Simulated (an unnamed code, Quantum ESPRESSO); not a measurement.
# Pt(100), 5 layers, one monolayer of Zn on bridge sites: vacuum level and surface dipole, part 3 of 6

Wanted: work functions and the surface dipole of Pt(100), 5 layers, one monolayer of Zn on bridge sites at several levels, with their cost.

Quantum ESPRESSO 7.5; plane-wave DFT, PBE, GBRV ultrasoft pseudopotentials; geometry and cross-check by the unnamed code with PAW datasets.

So far. Step 3 (Ground state): More iterations help only where the error still falls; otherwise the mixing, the start or the set-up has to change. Step 4 (Self-consistent run, with startingpot = atomic): From atomic densities this run did not converge under open boundaries; a start from the density of a periodic run is one way round.

## (5) Self-consistent run

A plain periodic run, loosely converged, makes a sound starting density. Its levels are not used.

Contents of esm.pre.in:

```
&control
  prefix = 'esm.pre'
  outdir = './out'
  pseudo_dir = './pseudo'
  calculation = 'scf'
  tprnfor = .true.
/
&system
  ibrav = 0
  nat = 6
  ntyp = 2
  ecutwfc = 40
  ecutrho = 200
  occupations = 'smearing'
  smearing = 'mv'
  degauss = 0.02
/
&electrons
  conv_thr = 1e-05
  mixing_beta = 0.4
  electron_maxstep = 120
  mixing_mode = 'local-TF'
/
ATOMIC_SPECIES
  Pt  195.0840  pt_pbe_v1.4.uspp.F.UPF
  Zn  65.3800  zn_pbe_v1.uspp.F.UPF
CELL_PARAMETERS angstrom
  2.77185858230000 0.00000000000000 0.00000000000000
  0.00000000000000 2.77185858230000 0.00000000000000
  0.00000000000000 0.00000000000000 26.84000000000000
ATOMIC_POSITIONS crystal
  Pt  0.000000000000 0.000000000000 -0.189293386963
  Pt  0.500000000000 0.500000000000 -0.116268051663
  Pt  0.000000000000 0.000000000000 -0.043242716363
  Pt  0.500000000000 0.500000000000 0.032089815476
  Pt  0.000000000000 0.000000000000 0.108614788917
  Zn  0.500000000000 0.000000000000 0.189293386963
K_POINTS automatic
  10 10 1 0 0 0
```

Launch:

```bash
$ OMP_NUM_THREADS=1 mpirun -n 4 pw.x -nk 4 -in esm.pre.in > esm.pre.out
```

The program printed:

```text
[banner, memory and clock lines left out]
Program PWSCF v.7.5 starts
[citation notice left out]

[...]
Message from routine setup:
[...]
bravais-lattice index     =            0
     lattice parameter (alat)  =       5.2381  a.u.
     unit-cell volume          =    1391.6219 (a.u.)^3
     number of atoms/cell      =            6
     number of atomic types    =            2
     number of electrons       =       100.00
     number of Kohn-Sham states=           60
     kinetic-energy cutoff     =      40.0000  Ry
     charge density cutoff     =     200.0000  Ry
     scf convergence threshold =      1.0E-05
     mixing beta               =       0.4000
     number of iterations used =            8  local-TF  mixing
     Exchange-correlation= SLA  PW   PBE  PBE
                           (   1   4   3   4   0   0   0)

[...]
PseudoPot. # 1 for Pt read from file:
     ./pseudo/pt_pbe_v1.4.uspp.F.UPF
     Pseudo is Ultrasoft + core correction, Zval = 16.0
     Generated by new atomic code, or converted to UPF format
     Using radial grid of  985 points,  6 beta functions with:
                l(1) =   0
                l(2) =   0
                l(3) =   1
                l(4) =   1
                l(5) =   2
                l(6) =   2
     Q(r) pseudized with  8 coefficients,  rinner =    1.300   1.300   1.300
                                                       1.300   1.300

     PseudoPot. # 2 for Zn read from file:
     ./pseudo/zn_pbe_v1.uspp.F.UPF
     Pseudo is Ultrasoft, Zval = 20.0
     Generated by new atomic code, or converted to UPF format
     Using radial grid of  943 points,  6 beta functions with:
                l(1) =   0
                l(2) =   0
                l(3) =   1
                l(4) =   1
                l(5) =   2
                l(6) =   2
     Q(r) pseudized with  8 coefficients,  rinner =    1.100   1.100   1.100
                                                       1.100   1.100

     atomic species   valence    mass     pseudopotential
     Pt               16.00   195.08400     Pt( 1.00)
     Zn               20.00    65.38000     Zn( 1.00)

      4 Sym. Ops. (no inversion) found

[...]
number of k points=    36  Marzari-Vanderbilt smearing, width (Ry)=  0.0200
[...]
Dense  grid:    66601 G-vectors     FFT dimensions: (  24,  24, 240)

     Smooth grid:    47617 G-vectors     FFT dimensions: (  24,  24, 216)

     Initial potential from superposition of free atoms

     starting charge      97.4998, renormalised to     100.0000

     negative rho (up, down):  9.597E-01 0.000E+00
     Starting wfcs are   73 randomized atomic wfcs

     Self-consistent Calculation

     iteration #  1     ecut=    40.00 Ry     beta= 0.40
     Davidson diagonalization with overlap
     ethr =  1.00E-02,  avg # of iterations = 10.4

     negative rho (up, down):  1.054E+00 0.000E+00

     total energy              =   -1519.70709930 Ry
     estimated scf accuracy    <    1607.69802317 Ry

     iteration #  2     ecut=    40.00 Ry     beta= 0.40
[...]
negative rho (up, down):  1.079E+00 0.000E+00

[...]
total energy              =   -1511.41763703 Ry
     estimated scf accuracy    <     419.90308559 Ry

     iteration #  3     ecut=    40.00 Ry     beta= 0.40
[...]
negative rho (up, down):  1.068E+00 0.000E+00

[...]
total energy              =   -1516.33072404 Ry
     estimated scf accuracy    <      24.79291175 Ry

     iteration #  4     ecut=    40.00 Ry     beta= 0.40
[...]
negative rho (up, down):  1.057E+00 0.000E+00

[...]
total energy              =   -1516.16041046 Ry
     estimated scf accuracy    <      10.70875343 Ry

     iteration #  5     ecut=    40.00 Ry     beta= 0.40
[...]
negative rho (up, down):  1.020E+00 0.000E+00

[...]
total energy              =   -1515.00309978 Ry
     estimated scf accuracy    <       8.46562128 Ry

     iteration #  6     ecut=    40.00 Ry     beta= 0.40
[...]
negative rho (up, down):  9.760E-01 0.000E+00

[...]
total energy              =   -1515.05761378 Ry
     estimated scf accuracy    <       2.40521621 Ry

[...]
iteration # 23     ecut=    40.00 Ry     beta= 0.40
[...]
negative rho (up, down):  9.022E-01 0.000E+00

[...]
total energy              =   -1514.93774911 Ry
     estimated scf accuracy    <       0.00023645 Ry

     iteration # 24     ecut=    40.00 Ry     beta= 0.40
[...]
negative rho (up, down):  9.003E-01 0.000E+00

[...]
total energy              =   -1514.93775071 Ry
     estimated scf accuracy    <       0.00006461 Ry

     iteration # 25     ecut=    40.00 Ry     beta= 0.40
[...]
negative rho (up, down):  8.999E-01 0.000E+00

[...]
total energy              =   -1514.93774827 Ry
     estimated scf accuracy    <       0.00002081 Ry

     iteration # 26     ecut=    40.00 Ry     beta= 0.40
[...]
negative rho (up, down):  8.995E-01 0.000E+00

[...]
End of self-consistent calculation

          k = 0.0000 0.0000 0.0000 (  6007 PWs)   bands (ev):

  -119.5804 -73.7636 -73.7243 -73.7196 -46.6073 -46.4010 -46.3674 -46.3672
   -46.2736 -46.2721 -46.2172 -46.1290 -46.1201 -45.9900 -45.9053 -45.8555
   -45.6962 -45.6941 -45.6163  -3.2802  -2.2656  -1.1816  -1.0446  -0.9239
    -0.4036  -0.3770  -0.3223  -0.1747   0.0160   0.0672   0.6680   0.8405
     1.3984   2.0462   2.4507   2.9695   2.9700   3.7123   3.7740   3.7872
     3.9621   4.5348   4.7340   4.7480   4.7711   4.9808   5.4488   5.8040
     5.8383   5.8694   6.2707   6.3024   6.4504   6.5899   6.5992   7.8443
    10.4478  11.0638  11.8397  12.7300

          k = 0.0000 0.1000 0.0000 (  5981 PWs)   bands (ev):

  -119.5804 -73.7646 -73.7243 -73.7195 -46.6016 -46.4282 -46.3641 -46.3629
   -46.3014 -46.2729 -46.2131 -46.1521 -46.1185 -45.9888 -45.9038 -45.8781
   -45.7173 -45.6946 -45.6143  -3.0241  -2.0485  -1.0839  -0.9492  -0.8434
    -0.3733  -0.3659  -0.2192  -0.1984   0.1967   0.2453   0.8596   0.9816
     1.5110   2.1244   2.5725   2.8813   3.0276   3.2380   3.7015   3.7299
     4.0857   4.3421   4.5046   4.5726   4.9360   5.2222   5.3345   5.3458
     5.5083   5.9873   6.0381   6.1047   6.3176   6.6489   7.2720   8.9116
    10.6584  11.2569  12.0563  12.8890

[...]
the Fermi energy is     6.3686 ev

!    total energy              =   -1514.93774405 Ry
     estimated scf accuracy    <       0.00000580 Ry
     smearing contrib. (-TS)   =      -0.00007643 Ry
     internal energy E=F+TS    =   -1514.93766762 Ry

     The total energy is F=E-TS. E is the sum of the following terms:
     one-electron contribution =  -11831.68677892 Ry
     hartree contribution      =    5944.28458126 Ry
     xc contribution           =    -326.55629184 Ry
     ewald contribution        =    4699.02082188 Ry

     convergence has been achieved in  26 iterations

     negative rho (up, down):  8.995E-01 0.000E+00

     Forces acting on atoms (cartesian axes, Ry/au):

     atom    1 type  1   force =     0.00000000    0.00000000   -0.00266229
     atom    2 type  1   force =     0.00000000    0.00000000   -0.00841609
     atom    3 type  1   force =     0.00000000    0.00000000    0.01400054
     atom    4 type  1   force =     0.00000000    0.00000000   -0.00140501
     atom    5 type  1   force =     0.00000000    0.00000000   -0.00008878
     atom    6 type  2   force =     0.00000000    0.00000000   -0.00142838

     Total force =     0.016672     Total SCF correction =     0.019961
     SCF correction compared to forces is large: reduce conv_thr to get better values

[...]
```

Hardware: 4 MPI ranks of Arm Neoverse V1, shared host.

Numbers from this step:

| Property | Result |
| --- | --- |
| free energy | -20611.7780 eV |
| Fermi energy | 6.369 eV |

## (6) SCF with pw.x: open boundaries by the effective screening medium

The run with open boundaries is repeated, now from the density of the periodic run.

Open boundaries by another road: assume_isolated = 'esm' with bc1, the slab centred on z = 0.

esm.in, as its differences from the input of step 5:

```diff
@@ -1,3 +1,3 @@
 &control
-  prefix = 'esm.pre'
+  prefix = 'esm'
   outdir = './out'
@@ -16,5 +16,7 @@
   degauss = 0.02
+  assume_isolated = 'esm'
+  esm_bc = 'bc1'
 /
 &electrons
-  conv_thr = 1e-05
+  conv_thr = 1e-07
   mixing_beta = 0.4
@@ -22,2 +24,3 @@
   mixing_mode = 'local-TF'
+  startingpot = 'file'
 /
```

Launch:

```bash
$ cp -r out/esm.pre.save out/esm.save
$ OMP_NUM_THREADS=1 mpirun -n 4 pw.x -nk 4 -in esm.in > esm.out
```

The program printed:

```text
[banner, memory and clock lines left out]
Program PWSCF v.7.5 starts
[citation notice left out]

[...]
Message from routine setup:
[...]
bravais-lattice index     =            0
     lattice parameter (alat)  =       5.2381  a.u.
     unit-cell volume          =    1391.6219 (a.u.)^3
     number of atoms/cell      =            6
     number of atomic types    =            2
     number of electrons       =       100.00
     number of Kohn-Sham states=           60
     kinetic-energy cutoff     =      40.0000  Ry
     charge density cutoff     =     200.0000  Ry
     scf convergence threshold =      1.0E-07
     mixing beta               =       0.4000
     number of iterations used =            8  local-TF  mixing
     Exchange-correlation= SLA  PW   PBE  PBE
                           (   1   4   3   4   0   0   0)

     Effective Screening Medium Method
     Boundary Conditions: Vacuum-Slab-Vacuum
     total charge in unit cell        =   0.0000
     grid points for fit at edges     =        4

[...]
PseudoPot. # 1 for Pt read from file:
     ./pseudo/pt_pbe_v1.4.uspp.F.UPF
     Pseudo is Ultrasoft + core correction, Zval = 16.0
     Generated by new atomic code, or converted to UPF format
     Using radial grid of  985 points,  6 beta functions with:
                l(1) =   0
                l(2) =   0
                l(3) =   1
                l(4) =   1
                l(5) =   2
                l(6) =   2
     Q(r) pseudized with  8 coefficients,  rinner =    1.300   1.300   1.300
                                                       1.300   1.300

     PseudoPot. # 2 for Zn read from file:
     ./pseudo/zn_pbe_v1.uspp.F.UPF
     Pseudo is Ultrasoft, Zval = 20.0
     Generated by new atomic code, or converted to UPF format
     Using radial grid of  943 points,  6 beta functions with:
                l(1) =   0
                l(2) =   0
                l(3) =   1
                l(4) =   1
                l(5) =   2
                l(6) =   2
     Q(r) pseudized with  8 coefficients,  rinner =    1.100   1.100   1.100
                                                       1.100   1.100

     atomic species   valence    mass     pseudopotential
     Pt               16.00   195.08400     Pt( 1.00)
     Zn               20.00    65.38000     Zn( 1.00)

      4 Sym. Ops. (no inversion) found

[...]
number of k points=    36  Marzari-Vanderbilt smearing, width (Ry)=  0.0200
[...]
Dense  grid:    66601 G-vectors     FFT dimensions: (  24,  24, 240)

     Smooth grid:    47617 G-vectors     FFT dimensions: (  24,  24, 216)

     The initial density is read from file :
     ./out/esm.save/charge-density

     negative rho (up, down):  8.995E-01 0.000E+00
     Starting wfcs are   73 randomized atomic wfcs

     Self-consistent Calculation

     iteration #  1     ecut=    40.00 Ry     beta= 0.40
     Davidson diagonalization with overlap
     c_bands:  2 eigenvalues not converged
     c_bands:  5 eigenvalues not converged
     c_bands:  5 eigenvalues not converged
     c_bands:  4 eigenvalues not converged
     c_bands:  2 eigenvalues not converged
     c_bands:  3 eigenvalues not converged
     c_bands:  3 eigenvalues not converged
     c_bands:  5 eigenvalues not converged
     c_bands:  4 eigenvalues not converged
     ethr =  1.00E-05,  avg # of iterations = 36.0

     negative rho (up, down):  8.986E-01 0.000E+00

     total energy              =   -1514.90449658 Ry
     estimated scf accuracy    <       3.55619897 Ry

     iteration #  2     ecut=    40.00 Ry     beta= 0.40
[...]
negative rho (up, down):  8.991E-01 0.000E+00

[...]
total energy              =   -1514.93282673 Ry
     estimated scf accuracy    <       0.30784178 Ry

     iteration #  3     ecut=    40.00 Ry     beta= 0.40
[...]
negative rho (up, down):  9.002E-01 0.000E+00

[...]
total energy              =   -1514.93572793 Ry
     estimated scf accuracy    <       0.11674065 Ry

     iteration #  4     ecut=    40.00 Ry     beta= 0.40
[...]
negative rho (up, down):  9.005E-01 0.000E+00

[...]
total energy              =   -1514.93708732 Ry
     estimated scf accuracy    <       0.00559639 Ry

     iteration #  5     ecut=    40.00 Ry     beta= 0.40
[...]
c_bands:  1 eigenvalues not converged
     c_bands:  1 eigenvalues not converged
     c_bands:  2 eigenvalues not converged
     c_bands:  1 eigenvalues not converged
     c_bands:  1 eigenvalues not converged
     c_bands:  1 eigenvalues not converged
     c_bands:  1 eigenvalues not converged
[...]
negative rho (up, down):  9.007E-01 0.000E+00

[...]
total energy              =   -1514.93708286 Ry
     estimated scf accuracy    <       0.00129375 Ry

     iteration #  6     ecut=    40.00 Ry     beta= 0.40
[...]
c_bands:  1 eigenvalues not converged
     c_bands:  1 eigenvalues not converged
     c_bands:  1 eigenvalues not converged
[...]
negative rho (up, down):  9.002E-01 0.000E+00

[...]
total energy              =   -1514.93741797 Ry
     estimated scf accuracy    <       0.00467085 Ry

[...]
iteration # 16     ecut=    40.00 Ry     beta= 0.40
[...]
negative rho (up, down):  8.995E-01 0.000E+00

[...]
total energy              =   -1514.93764731 Ry
     estimated scf accuracy    <       0.00000401 Ry

     iteration # 17     ecut=    40.00 Ry     beta= 0.40
[...]
negative rho (up, down):  8.995E-01 0.000E+00

[...]
total energy              =   -1514.93762739 Ry
     estimated scf accuracy    <       0.00000195 Ry

     iteration # 18     ecut=    40.00 Ry     beta= 0.40
[...]
negative rho (up, down):  8.995E-01 0.000E+00

[...]
total energy              =   -1514.93762141 Ry
     estimated scf accuracy    <       0.00000226 Ry

     iteration # 19     ecut=    40.00 Ry     beta= 0.40
[...]
negative rho (up, down):  8.995E-01 0.000E+00

[...]
End of self-consistent calculation

          k = 0.0000 0.0000 0.0000 (  6007 PWs)   bands (ev):

  -131.0356 -85.2181 -85.1793 -85.1757 -58.0641 -57.8578 -57.8242 -57.8240
   -57.7305 -57.7290 -57.6738 -57.5853 -57.5765 -57.4459 -57.3610 -57.3114
   -57.1527 -57.1505 -57.0730 -14.7353 -13.7216 -12.6373 -12.4995 -12.3798
   -11.8596 -11.8329 -11.7778 -11.6293 -11.4385 -11.3884 -10.7883 -10.6172
   -10.0576  -9.4098  -9.0050  -8.4863  -8.4858  -7.7437  -7.6820  -7.6689
    -7.4938  -6.9214  -6.7220  -6.7079  -6.6849  -6.4751  -6.0073  -5.6520
    -5.6177  -5.5869  -5.1856  -5.1580  -5.0055  -4.8662  -4.8568  -3.5965
    -1.2086  -0.2824   0.4357   1.3677

          k = 0.0000 0.1000 0.0000 (  5981 PWs)   bands (ev):

  -131.0355 -85.2191 -85.1793 -85.1757 -58.0584 -57.8850 -57.8209 -57.8197
   -57.7582 -57.7299 -57.6697 -57.6084 -57.5748 -57.4446 -57.3596 -57.3340
   -57.1737 -57.1511 -57.0709 -14.4791 -13.5044 -12.5394 -12.4043 -12.2993
   -11.8292 -11.8214 -11.6752 -11.6530 -11.2579 -11.2102 -10.5963 -10.4764
    -9.9450  -9.3316  -8.8833  -8.5745  -8.4282  -8.2178  -7.7546  -7.7262
    -7.3708  -7.1133  -6.9514  -6.8828  -6.5200  -6.2339  -6.1216  -6.1120
    -5.9478  -5.4684  -5.4181  -5.3513  -5.1383  -4.8071  -4.1829  -2.5342
    -0.9971  -0.0895   0.6518   1.5230

[...]
the Fermi energy is    -5.0877 ev

!    total energy              =   -1514.93759058 Ry
     estimated scf accuracy    <       0.00000004 Ry
     smearing contrib. (-TS)   =      -0.00007333 Ry
     internal energy E=F+TS    =   -1514.93751726 Ry

     The total energy is F=E-TS. E is the sum of the following terms:
     one-electron contribution =   35050.14034395 Ry
     hartree contribution      =  -17538.67259753 Ry
     xc contribution           =    -326.55556939 Ry
     ewald contribution        =  -18699.84969429 Ry

     convergence has been achieved in  19 iterations

     negative rho (up, down):  8.995E-01 0.000E+00

     Forces acting on atoms (cartesian axes, Ry/au):

     atom    1 type  1   force =     0.00000000    0.00000000   -0.00238659
     atom    2 type  1   force =     0.00000000    0.00000000   -0.00900008
     atom    3 type  1   force =     0.00000000    0.00000000    0.01334821
     atom    4 type  1   force =     0.00000000    0.00000000   -0.00261807
     atom    5 type  1   force =     0.00000000    0.00000000   -0.00030171
     atom    6 type  2   force =     0.00000000    0.00000000   -0.00056160

     Total force =     0.016496     Total SCF correction =     0.001724
     SCF correction compared to forces is large: reduce conv_thr to get better values

[...]
```

This step gave:

* free energy: -20611.7760 eV
* Fermi energy: -5.088 eV
* vacuum line at the lower end of the cell, over the Fermi level: 5.687 eV
* vacuum line at the upper end of the cell, over the Fermi level: 4.488 eV

Electrostatic potential energy of an electron; zero at the Fermi level. Table of potential energy, planar mean by z:

| z (Å) | potential energy, planar mean (eV) |
| --- | --- |
| -13.0 | 5.69 |
| -12.5 | 5.69 |
| -12.0 | 5.69 |
| -11.5 | 5.69 |
| -11.0 | 5.69 |
| -10.5 | 5.69 |
| -10.0 | 5.69 |
| -9.5 | 5.69 |
| -9.0 | 5.69 |
| -8.5 | 5.68 |
| -8.0 | 5.67 |
| -7.5 | 5.61 |
| -7.0 | 5.38 |
| -6.5 | 4.43 |
| -6.0 | 0.529 |
| -5.5 | -14.0 |
| -5.0 | -20.6 |
| -4.5 | -9.42 |
| -4.0 | -3.00 |
| -3.5 | -16.2 |
| -3.0 | -20.8 |
| -2.5 | -8.69 |
| -2.0 | -3.57 |
| -1.5 | -17.1 |
| -1.0 | -20.4 |
| -0.5 | -7.15 |
| 0.0 | -2.73 |
| 0.5 | -16.3 |
| 1.0 | -20.6 |
| 1.5 | -7.66 |
| 2.0 | -1.96 |
| 2.5 | -14.6 |
| 3.0 | -20.7 |
| 3.5 | -8.88 |
| 4.0 | 0.254 |
| 4.5 | -4.25 |
| 5.0 | -11.1 |
| 5.5 | -7.47 |
| 6.0 | 0.586 |
| 6.5 | 3.29 |
| 7.0 | 4.13 |
| 7.5 | 4.38 |
| 8.0 | 4.46 |
| 8.5 | 4.48 |
| 9.0 | 4.49 |
| 9.5 | 4.49 |
| 10.0 | 4.49 |
| 10.5 | 4.49 |
| 11.0 | 4.49 |
| 11.5 | 4.49 |
| 12.0 | 4.49 |
| 12.5 | 4.49 |
| 13.0 | 4.49 |

The vacuum levels are read from the outermost 0.7 Å of the cell on either side.

The run needed 19 iterations to bring the estimated error under 1e-07 Ry; the largest force on any atom, held or free, is 0.34 eV/Å.

(Continued in part 4 of 6.)

[Logs are printed without paths, hosts, clocks, repeated set-up lines and the standing remarks that a program may print on its own settings, such as how far it seeks lower states.]

[Hosts, paths, dates, database ids (printed as entryN), source tags and the programs' standing remarks are cut or masked in the printed files.]

[Maps of the electrostatic potential energy from the unnamed code leave out the sawtooth potential of an applied field or a dipole correction, so their vacuum need not be flat; planar profiles and work functions include it.]
